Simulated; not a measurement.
Entries from a set of simulations; values are calculated unless marked as measured.

```
! title: The 2H-WSe2 bilayer (2H stacking) between two gates
! method: plane-wave DFT, PBE-D3(BJ), built-in PAW (set soft_1); PAW set soft_1 (and 2 further levels or steps)
! program: unnamed code
! settings of one run: cutoff 420 eV, 24×24×1 k-mesh, Fermi-Dirac occupations, smearing width 0.02585 eV, 2 layers, stack 2H-WSe2 bilayer (2H stacking), gates two, opposite, displacement field 0, PAW set soft 1, distance from the layer to a gate 5 Å
! cost: 9 runs, 15 min in all on 4 threads of Arm Neoverse V2, shared host (the runs of this entry)
! notes: The program’s warnings: xc potential rough in thin density. Spin-orbit coupling is left out, which matters for the bands of elements this heavy.
! gap with uncharged gates: 1.28 eV
! electrostatic distance between the gates: 8.62 Å
! geometric distance between the gates: 19.8 Å
! gap at 3.62 V/nm: 1.22 eV
CELL_PARAMETERS angstrom
3.28223 0.00000 0.00000
-1.64112 2.84250 0.00000
0.00000 0.00000 50.37138
ATOMIC_POSITIONS crystal
Se 0.33333 0.66667 0.40301
W 0.00000 0.00000 0.43646
Se 0.33333 0.66667 0.46990
Se 0.00000 0.00000 0.53010
W 0.33333 0.66667 0.56354
Se 0.00000 0.00000 0.59699
```

[Logs are printed without paths, hosts, clocks, repeated set-up lines and the standing remarks that a program may print on its own settings, such as how far it seeks lower states.]

[Hosts, paths, dates, database ids (printed as entryN), source tags and the programs' standing remarks are cut or masked in the printed files.]

[Maps of the electrostatic potential energy from the program leave out the sawtooth potential of an applied field or a dipole correction, so their vacuum need not be flat; planar profiles and work functions include it.]
